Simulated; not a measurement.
# What other settings do to the phonons of B2Pd (built on the sites of a database entry of Ga2Pt), part 2 of 2

Aim: a phonon run on B2Pd (built on the sites of a database entry of Ga2Pt) at the usual settings, then tests of other inputs against it.

DFT PBEsol, scalar-relativistic, plane waves, norm-conserving pseudopotentials.

So far, highest frequency on the path or at a solved wavevector (cm⁻¹): step 3 (phonons on a q mesh) 488.

The structure was built from a prototype and need not be the compound's stable phase.

### 4. Test: SCF threshold 1e-05 eV

The change under test: SCF threshold 1e-05 eV. Left out, the threshold of a response run is 1e-10 eV or tighter, since second derivatives need a tighter ground state than energies do; the typed value is looser. Against the base run the input also has a 2×2×2 q mesh and a cap on SCF iterations.

File input.yaml:

```yaml
crystal:
  lattice:
    - [0.0, 2.5027582936, 2.5027582936]
    - [2.5027582936, 0.0, 2.5027582936]
    - [2.5027582936, 2.5027582936, 0.0]
  atoms:
    - { symbol: B, position: [0.25, 0.25, 0.25] }
    - { symbol: B, position: [0.75, 0.75, 0.75] }
    - { symbol: Pd, position: [0.0, 0.0, 0.0] }
kpoints:
  mp_grid: { grid: [12, 12, 12] }
hamiltonian:
  xc: pbesol
  pseudopotentials: { kind: nc }
scf:
  occupations: { method: methfessel_paxton, width: 0.15 }
  max_iter: 80
  convergence: { dr2_threshold: 1.0e-05 }
output:
  eigenvalues: true
phonons:
  method: dfpt
  qmesh: [2, 2, 2]
  temperatures: { t_max: 1000, t_step: 50 }
  qpath:
    path:
      - [[0.0, 0.0, 0.0], [0.5, 0.0, 0.5], [0.625, 0.25, 0.625]]
      - [[0.375, 0.375, 0.75], [0.0, 0.0, 0.0], [0.5, 0.5, 0.5], [0.5, 0.25, 0.75], [0.5, 0.0, 0.5]]
    npoints: 10
```

Command:

```
$ dft run input.yaml --threads 4 --pin off --max-ram 7168MiB --backend cpu --events-out ev --progress --plain --runs-dir out
```

Numbers of over 12 decimals in the logs are rounded to 6 here.

What it wrote:

```text
Warning: phonons: the dynamical matrix that this run interpolates holds no multipole term above the dipole-dipole one, and a site of this crystal is no centre of inversion, so its interpolated transverse optical and acoustic branches and sound speeds can stay off near Gamma, and the density of states and the thermodynamics with them. What a run solves at a wave vector of phonons.qpoints, Gamma apart, where the deck admits one, is free of this, and under fd what a larger phonons.supercell samples
Engine: dft, aarch64-unknown-linux-gnu
Pseudopotentials: kind: nc
Pseudopotential: B, nc, valence charge 3, recommended cutoff 1034.032677 eV (normal), B.nc.paw (PseudoDojo's, or run here from an input of PseudoDojo's: the run reads no file of this project's for it)
Pseudopotential: Pd, nc, valence charge 18, recommended cutoff 1115.666836 eV (normal), Pd.nc.paw (PseudoDojo's, or run here from an input of PseudoDojo's: the run reads no file of this project's for it)
Functional definition: PBEsol
  exchange = pbesol_x
  correlation = pbesol_c
Crystal: 3 atoms, lattice volume = 31.354 Å³
Basis set: ecut = 1115.666836 eV, 2685 PW (Γ), exchange–correlation on 80×80×80 points (8 copies of the dense FFT grid, shifted against one another)
Bands: 16, of which v1, the nominal top of the filled ones, is band 12 counted from 1 (11 counted from 0)
Symmetry: 48 space group operations
k-points: 72 of 1728
Non-local potential: B, projectors of the file, l = 0: 2, l = 1: 2
Non-local potential: Pd, projectors of the file, l = 0: 2, l = 1: 2, l = 2: 2
Initial density: superposition of atomic densities (chi_scale 0.1, normalization cell, long waves kept (reshape's long-wave potential 0.00 eV rms))
Initial wavefunctions: pseudopotential atomic-orbital guess
Functional: x = pbesol(κ = 0.804, μ = 0.123457), c = pbesol(β = 0.046)
SCF iter   1: F=—  HF=-3833.009312 eV  |F-HF|=—  |Δ(HF+E_count)|=         —  Δρ=2.85e-1  dr2=3.22e1  ethr=3.10e-3  ⟨swp⟩=7.5  Hψ=7149  notcnv=0
preconditioner: auto → Kerker (q_TF=auto, 2.609 Å⁻¹)  [metal: Δε(μ)=0.057 eV  Ē_g=8.389 eV  σ=0.150 eV  W_gap=0.31  n_scr=14 (ndim 8)  ℏωp=26.5 eV  f_vac=0.000  D(μ)=1.83/eV (n_scr^D=14)]
SCF iter   2: F=—  HF=-3827.581882 eV  |F-HF|=—  |Δ(HF+E_count)|=    5.43e0  S|Δr|=    0.00e0  Δρ=8.14e-2  dr2=9.67e-1  ethr=3.10e-3  ⟨swp⟩=6.1  Hψ=4195  notcnv=0  defer=9
preconditioner: auto → none  [insulator: Δε(μ)=0.132 eV  Ē_g=9.479 eV  σ=0.150 eV  W_gap=0.64  n_scr=14 (ndim 8)  ℏωp=26.5 eV  f_vac=0.000  D(μ)=0.67/eV (n_scr^D=0)  ε∞_Penn≈8.8]
SCF iter   3: F=—  HF=-3827.339505 eV  |F-HF|=—  |Δ(HF+E_count)|=   2.42e-1  S|Δr|=    0.00e0  Δρ=2.52e-2  dr2=4.92e-2  ethr=3.10e-3  ⟨swp⟩=3.9  Hψ=3133  notcnv=0  defer=28
SCF iter   4: F=—  HF=-3827.327911 eV  |F-HF|=—  |Δ(HF+E_count)|=   1.16e-2  S|Δr|=    0.00e0  Δρ=4.08e-3  dr2=3.09e-3  ethr=2.05e-4  ⟨swp⟩=2.5  Hψ=2303  notcnv=0  defer=26
SCF iter   5: F=—  HF=-3827.327545 eV  |F-HF|=—  |Δ(HF+E_count)|=   3.67e-4  S|Δr|=    0.00e0  Δρ=5.99e-4  dr2=1.13e-4  ethr=1.29e-5  ⟨swp⟩=2.1  Hψ=1525  notcnv=0  defer=26
SCF iter   6: F=—  HF=-3827.327531 eV  |F-HF|=—  |Δ(HF+E_count)|=   1.38e-5  S|Δr|=    0.00e0  Δρ=1.43e-4  dr2=5.04e-6  ethr=4.17e-8  ⟨swp⟩=20.2  Hψ=14980  notcnv=0
SCF iter   7: F=-3827.327530 eV  HF=-3827.327530 eV  |F-HF|=4.16e-9  |Δ(HF+E_count)|=   1.04e-6  S|Δr|=    0.00e0  Δρ=7.57e-6  dr2=6.57e-9  ethr=2.10e-8  ⟨swp⟩=15.6  Hψ=11475  notcnv=0
SCF 1 converged in 7 iterations: F = -3827.327530 eV  dr2 = 6.57e-9
[...]
SCF 2 converged in 2 iterations: F = -3827.327530 eV  dr2 = 1.70e-9
phonons: the bands overlap, so this run is a metal and interpolates without the dipole-dipole term. If the crystal is really an insulator or semiconductor, its LO-TO splitting is missing
NSCF: frozen V_eff on 72 k-points
NSCF: frozen V_eff on 163 k-points
DFPT response loops at q = (0, 0, 0) (fractional): preconditioner auto → Kerker (q_TF=auto, 2.609 Å⁻¹) (partly filled bands, converged f_vac=0.003); β = 1.00, the filter's whole step (`scf.mixing.beta` (0.50) is not read by the response loops under this deck's `scf.mixing.preconditioner`; to damp them name `kerker` or `kerker_dos`, under which they read `scf.mixing.beta`, and type it under 1.00, their step now; both keys bind the ground state too); Broyden in place of MSR1
NSCF: frozen V_eff on 952 k-points
DFPT response loops at q = (0, 0, -0.5) (fractional): mixed as the last ones told, above
NSCF: frozen V_eff on 560 k-points
DFPT response loops at q = (0, -0.5, -0.5) (fractional): mixed as the last ones told, above
```

Elapsed: 74 s, on 4 threads of Arm Neoverse V2, shared host; peak memory 2 GiB.

The run was cut off at the time limit after its SCF cycle had converged; no result of it is taken.

The program's message: “Warning: phonons: the dyna”

The fault put into the input: an SCF threshold too loose for phonons.

### 5. Test: response accuracy high

The change under test: response accuracy high. The key sets when the response loops end. Against the base run the input also has a 2×2×2 q mesh.

input.yaml, as its differences from that of step 4:

```diff
@@ -16,4 +16,2 @@
   occupations: { method: methfessel_paxton, width: 0.15 }
-  max_iter: 80
-  convergence: { dr2_threshold: 1.0e-05 }
 output:
@@ -29 +27,2 @@
     npoints: 10
+  response_accuracy: high
```

What it wrote:

```text
Warning: phonons: the dynamical matrix that this run interpolates holds no multipole term above the dipole-dipole one, and a site of this crystal is no centre of inversion, so its interpolated transverse optical and acoustic branches and sound speeds can stay off near Gamma, and the density of states and the thermodynamics with them. What a run solves at a wave vector of phonons.qpoints, Gamma apart, where the deck admits one, is free of this, and under fd what a larger phonons.supercell samples
Engine: dft, aarch64-unknown-linux-gnu
Pseudopotentials: kind: nc
Pseudopotential: B, nc, valence charge 3, recommended cutoff 1034.032677 eV (normal), B.nc.paw (PseudoDojo's, or run here from an input of PseudoDojo's: the run reads no file of this project's for it)
Pseudopotential: Pd, nc, valence charge 18, recommended cutoff 1115.666836 eV (normal), Pd.nc.paw (PseudoDojo's, or run here from an input of PseudoDojo's: the run reads no file of this project's for it)
Functional definition: PBEsol
  exchange = pbesol_x
  correlation = pbesol_c
Crystal: 3 atoms, lattice volume = 31.354 Å³
Basis set: ecut = 1115.666836 eV, 2685 PW (Γ), exchange–correlation on 80×80×80 points (8 copies of the dense FFT grid, shifted against one another)
Bands: 16, of which v1, the nominal top of the filled ones, is band 12 counted from 1 (11 counted from 0)
Symmetry: 48 space group operations
k-points: 72 of 1728
Non-local potential: B, projectors of the file, l = 0: 2, l = 1: 2
Non-local potential: Pd, projectors of the file, l = 0: 2, l = 1: 2, l = 2: 2
Initial density: superposition of atomic densities (chi_scale 0.1, normalization cell, long waves kept (reshape's long-wave potential 0.00 eV rms))
Initial wavefunctions: pseudopotential atomic-orbital guess
Functional: x = pbesol(κ = 0.804, μ = 0.123457), c = pbesol(β = 0.046)
SCF iter   1: F=—  HF=-3833.009312 eV  |F-HF|=—  |Δ(HF+E_count)|=         —  Δρ=2.85e-1  dr2=3.22e1  ethr=3.10e-3  ⟨swp⟩=7.5  Hψ=7149  notcnv=0
preconditioner: auto → Kerker (q_TF=auto, 2.609 Å⁻¹)  [metal: Δε(μ)=0.057 eV  Ē_g=8.389 eV  σ=0.150 eV  W_gap=0.31  n_scr=14 (ndim 8)  ℏωp=26.5 eV  f_vac=0.000  D(μ)=1.83/eV (n_scr^D=14)]
SCF iter   2: F=—  HF=-3827.581882 eV  |F-HF|=—  |Δ(HF+E_count)|=    5.43e0  S|Δr|=    0.00e0  Δρ=8.14e-2  dr2=9.67e-1  ethr=3.10e-3  ⟨swp⟩=6.1  Hψ=4195  notcnv=0  defer=9
preconditioner: auto → none  [insulator: Δε(μ)=0.132 eV  Ē_g=9.479 eV  σ=0.150 eV  W_gap=0.64  n_scr=14 (ndim 8)  ℏωp=26.5 eV  f_vac=0.000  D(μ)=0.67/eV (n_scr^D=0)  ε∞_Penn≈8.8]
SCF iter   3: F=—  HF=-3827.339505 eV  |F-HF|=—  |Δ(HF+E_count)|=   2.42e-1  S|Δr|=    0.00e0  Δρ=2.52e-2  dr2=4.92e-2  ethr=3.10e-3  ⟨swp⟩=3.9  Hψ=3133  notcnv=0  defer=28
SCF iter   4: F=—  HF=-3827.327911 eV  |F-HF|=—  |Δ(HF+E_count)|=   1.16e-2  S|Δr|=    0.00e0  Δρ=4.08e-3  dr2=3.09e-3  ethr=2.05e-4  ⟨swp⟩=2.5  Hψ=2303  notcnv=0  defer=26
SCF iter   5: F=—  HF=-3827.327547 eV  |F-HF|=—  |Δ(HF+E_count)|=   3.65e-4  S|Δr|=    0.00e0  Δρ=5.98e-4  dr2=1.13e-4  ethr=1.29e-5  ⟨swp⟩=2.2  Hψ=1529  notcnv=0  defer=26
SCF iter   6: F=—  HF=-3827.327533 eV  |F-HF|=—  |Δ(HF+E_count)|=   1.37e-5  S|Δr|=    0.00e0  Δρ=1.37e-4  dr2=4.77e-6  ethr=4.69e-7  ⟨swp⟩=3.4  Hψ=2325  notcnv=0  defer=26
SCF iter   7: F=—  HF=-3827.327531 eV  |F-HF|=—  |Δ(HF+E_count)|=   2.55e-6  S|Δr|=    0.00e0  Δρ=6.35e-6  dr2=3.80e-9  ethr=1.99e-8  ⟨swp⟩=2.8  Hψ=2112  notcnv=0  defer=26
SCF iter   8: F=—  HF=-3827.327530 eV  |F-HF|=—  |Δ(HF+E_count)|=   7.02e-7  S|Δr|=    0.00e0  Δρ=1.44e-6  dr2=8.42e-10  ethr=1.58e-11  ⟨swp⟩=3.5  Hψ=2877  notcnv=0  defer=26
SCF iter   9: F=-3827.327530 eV  HF=-3827.327530 eV  |F-HF|=6.37e-12  |Δ(HF+E_count)|=  1.85e-10  S|Δr|=    0.00e0  Δρ=2.16e-7  dr2=9.28e-12  ethr=1.00e-12  ⟨swp⟩=13.1  Hψ=10276  notcnv=0
SCF 1 converged in 9 iterations: F = -3827.327530 eV  dr2 = 9.28e-12
[...]
eigensolver tolerance schedule: the retry pair's looser diagonalisation over-reported the residual by 92868.71 of it (diagonalisation noise at 0.86 of the residual, at the tolerance the schedule requests for it); recorded, not acted on — ethr = c·dr2/N_el stays at c = 1.0e-1
[...]
SCF 2 converged in 3 iterations: F = -3827.327530 eV  dr2 = 1.17e-12
phonons: the bands overlap, so this run is a metal and interpolates without the dipole-dipole term. If the crystal is really an insulator or semiconductor, its LO-TO splitting is missing
NSCF: frozen V_eff on 72 k-points
NSCF: frozen V_eff on 163 k-points
DFPT response loops at q = (0, 0, 0) (fractional): preconditioner auto → Kerker (q_TF=auto, 2.609 Å⁻¹) (partly filled bands, converged f_vac=0.003); β = 1.00, the filter's whole step (`scf.mixing.beta` (0.50) is not read by the response loops under this deck's `scf.mixing.preconditioner`; to damp them name `kerker` or `kerker_dos`, under which they read `scf.mixing.beta`, and type it under 1.00, their step now; both keys bind the ground state too); Broyden in place of MSR1
NSCF: frozen V_eff on 952 k-points
DFPT response loops at q = (0, 0, -0.5) (fractional): mixed as the last ones told, above
NSCF: frozen V_eff on 560 k-points
DFPT response loops at q = (0, -0.5, -0.5) (fractional): mixed as the last ones told, above
```

Wall time 74 s (4 threads); peak memory 2 GiB.

The run was cut off at the time limit after its SCF cycle had converged; no result of it is taken.

The program's message: “Warning: phonons: the dyna”

### 6. Test: response accuracy low

The change under test: response accuracy low. The key sets when the response loops end. Against the base run the input also has a 2×2×2 q mesh.

input.yaml, as its differences from that of step 5:

```diff
@@ -27,2 +27,2 @@
     npoints: 10
-  response_accuracy: high
+  response_accuracy: low
```

What it wrote:

```text
[...]
Crystal: 3 atoms, lattice volume = 31.354 Å³
Basis set: ecut = 1115.666836 eV, 2685 PW (Γ), exchange–correlation on 80×80×80 points (8 copies of the dense FFT grid, shifted against one another)
Bands: 16, of which v1, the nominal top of the filled ones, is band 12 counted from 1 (11 counted from 0)
Symmetry: 48 space group operations
k-points: 72 of 1728
[...]
SCF iter   1: F=—  HF=-3833.009312 eV  |F-HF|=—  |Δ(HF+E_count)|=         —  Δρ=2.85e-1  dr2=3.22e1  ethr=3.10e-3  ⟨swp⟩=7.5  Hψ=7149  notcnv=0
[...]
SCF iter   9: F=-3827.327530 eV  HF=-3827.327530 eV  |F-HF|=6.37e-12  |Δ(HF+E_count)|=  1.85e-10  S|Δr|=    0.00e0  Δρ=2.16e-7  dr2=9.28e-12  ethr=1.00e-12  ⟨swp⟩=13.1  Hψ=10276  notcnv=0
SCF 1 converged in 9 iterations: F = -3827.327530 eV  dr2 = 9.28e-12
[...]
SCF iter   3: F=-3827.327530 eV  HF=-3827.327530 eV  |F-HF|=4.55e-13  |Δ(HF+E_count)|=  4.55e-13  S|Δr|=    0.00e0  Δρ=1.18e-7  dr2=1.17e-12  ethr=1.00e-12  ⟨swp⟩=1.5  Hψ=2837  notcnv=0
SCF 2 converged in 3 iterations: F = -3827.327530 eV  dr2 = 1.17e-12
[...]
SCF converged after 9 iterations
[...]
Free energy (F): -3827.327530 eV
[...]
Internal energy: -3827.329624 eV  (E = F + TS)
E sigma→0 (E₀):  -3827.328054 eV
Entropy (-TS):   0.002095 eV (0.698 meV/atom)
Fermi energy:    14.257622 eV
[...]
--- Band table (eV; the first three rows and the last of 72) ---
  k-point 0: bands = [... 8 lower, 10.1132, 10.1132, 15.1583, 18.8945, 18.8945, 18.8945, 19.4141, 19.4141]
  k-point 1: bands = [... 8 lower, 10.0812, 10.0812, 15.3124, 18.1110, 18.6020, 18.6020, 19.3394, 19.4044]
  k-point 2: bands = [... 8 lower, 10.0155, 10.0155, 15.4628, 16.7312, 17.8347, 17.8347, 19.2131, 19.4471]
  k-point 71: bands = [... 8 lower, 9.7665, 10.7853, 10.7853, 11.2374, 13.2913, 19.3030, 19.3030, 20.9342]
[...]
ASR residual: 6.177e-4 → 0.000e0 eV/Å²; symmetrization residual: 5.889e-6 eV/Å²
  ASR residual per site (eV/Å²): 4.11e-5 4.11e-5 6.18e-4
  Γ frequencies (cm⁻¹): 0.00 0.00 0.00 200.31 200.31 200.31 382.62 382.62 382.62
--- Phonons (arbitrary-q DFPT): 3 irreducible q on the 2×2×2 mesh ---
[...]
interpolated dispersion: 62 rows × 9 modes
[...]
```

Run time: 62 s. Hardware: 4 threads; peak memory 2 GiB.

This step gave:

```
sum-rule residual before enforcement                    : 6.18e-4 eV/Å²
lowest frequency on the path                            : -193.6 cm⁻¹
highest frequency on the path or at a solved wavevector : 466.1 cm⁻¹
lowest mode on the q mesh (acoustic modes at Γ apart)   : -193.7 cm⁻¹
```

Frequencies (cm⁻¹) solved at each irreducible wavevector; negative means imaginary. Frequencies by wavevector, by row:

```csv
q in reciprocal lattice units,star,mode 1,mode 2,mode 3,mode 4,mode 5,mode 6,mode 7,mode 8,mode 9
0 0 0,1,0,0,0,200.3,200.3,200.3,382.6,382.6,382.6
0 0 -0.5,4,-123,-123,-100.8,347.1,369.7,369.7,401.5,401.5,462.2
0 -0.5 -0.5,3,-193.7,-193.7,174.8,337.9,337.9,342.1,400.8,466.1,466.1
```

Patterns of degenerate modes are one choice out of their space. The modes at Γ (shares of kinetic energy by element, %):

```csv
mode,frequency (cm⁻¹),symmetry,B %,Pd %
1,0.0,acoustic,17,83
2,0.0,acoustic,17,83
3,0.0,acoustic,17,83
4,200.3,T2g,100,0
5,200.3,T2g,100,0
6,200.3,T2g,100,0
7,382.6,T1u,83,17
8,382.6,T1u,83,17
9,382.6,T1u,83,17
```

With response accuracy low the modes at Γ move by less than 0.1 cm⁻¹.

### 7. What came out

```yaml
highest_optical_mode_at_the_zone_centre_no_lo_to_term_base: 383 cm⁻¹
lowest_optical_zone_centre_mode_base: 200 cm⁻¹
highest_optical_mode_at_the_zone_centre_no_lo_to_term_response_accuracy_low: 383 cm⁻¹
lowest_optical_zone_centre_mode_response_accuracy_low: 200 cm⁻¹
```

**Reading.** With SCF threshold 1e-05 eV the run was stopped at its time limit after 74 s, which says nothing on the setting. With response accuracy high the run was stopped at its time limit after 74 s, which says nothing on the setting. With response accuracy low the modes at Γ move by less than 0.1 cm⁻¹. The base run itself has imaginary modes: it ran to its end, but the structure is not a minimum. With no gap, or one that is small against the smearing, the frequencies hang on the k mesh and the smearing, most of all near Kohn anomalies. The starting cell was built on a prototype and not taken from a measurement, so the phase need not exist. These are harmonic frequencies at zero temperature: anharmonic shifts, linewidths and thermal expansion are left out.

[Logs are printed without paths, hosts, clocks, repeated set-up lines and the standing remarks that a program may print on its own settings, such as how far it seeks lower states.]

[Hosts, paths, dates, database ids (printed as entryN), source tags and the programs' standing remarks are cut or masked in the printed files.]
